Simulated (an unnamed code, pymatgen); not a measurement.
# An unknown phase: cell and symmetry from its lines

Radiation: neutrons of λ = 2.52 Å. One phase. It contains W and Ge. Its calculated density is 16.43 g/cm³.

The pattern is calculated, not measured: kinematic powder neutron diffraction, constant wavelength, bound coherent scattering lengths of natural elements, Lorentz factor 1/(sin² θ cos θ), nuclear scattering alone (pymatgen; isotropic B of 0.92 Å² (W) and 1.2 Å² (Ge)). Listed are lines of intensity 2 or more between 0° and 90°.

| 2θ (°) | I |
| --- | --- |
| 44.022 | 5.5 |
| 53.709 | 2.2 |
| 62.880 | 20.5 |
| 65.137 | 25.9 |
| 71.883 | 100.0 |

Find the lattice, the cell and the symmetry.

The lines index on hexagonal axes, where 1/d² = 4(h² + hk + k²)/(3a²) + l²/c². Least squares over the listed lines gives 4/(3a²) = 0.042844 and 1/c² = 0.045631 Å⁻².

| 2θ (°) | 1/d² obs | hkl | 1/d² calc |
| --- | --- | --- | --- |
| 44.022 | 0.08848 | 101 | 0.08847 |
| 53.709 | 0.12853 | 110 | 0.12853 |
| 62.880 | 0.17137 | 200 | 0.17137 |
| 65.137 | 0.18252 | 002 | 0.18252 |
| 71.883 | 0.21701 | 201 | 0.21701 |

Cell: a = 5.5786 Å, c = 4.6813 Å; volume 126.2 Å³.

In the true structure no condition holds for general hkl: the lattice is primitive. Further conditions: hhl: l=2n (conditions on zones mark glide planes, those on rows screw axes). Absences alone leave P31c, P-31c, P6_3mc, P-62c and P6_3/mmc; intensities must choose among them. Among the listed lines only 200 and 002 break -h+k+l=3n, so the primitive lattice rests on few lines.

The cell's mass is ρV/1.6605 = 1248 u, which 2 × GeW3 (624.16 u each) matches.

The pattern was computed from this structure, GeW3, P6_3/mmc (no. 194):

| site | atom | x | y | z |
| --- | --- | --- | --- | --- |
| 6h | W | 0.1633 | 0.3267 | 1/4 |
| 2d | Ge | 2/3 | 1/3 | 1/4 |

A made-up structure: cell and coordinates come from a PBE relaxation of a made-up starting structure.

What the underlying runs cost (GeW3), all on 4 threads of AMD EPYC 7B13 (Zen 3), shared host:

| program | run | level | atoms | k-mesh | cutoff | wall time |
| --- | --- | --- | --- | --- | --- | --- |
| pymatgen | neutron powder pattern | – | – | – | – | 1.7 s |
| unnamed code | cell relaxation | PBE | 8 | 5×5×6 | 420 eV | 14 s |

[A formula made up here can match a known compound.]
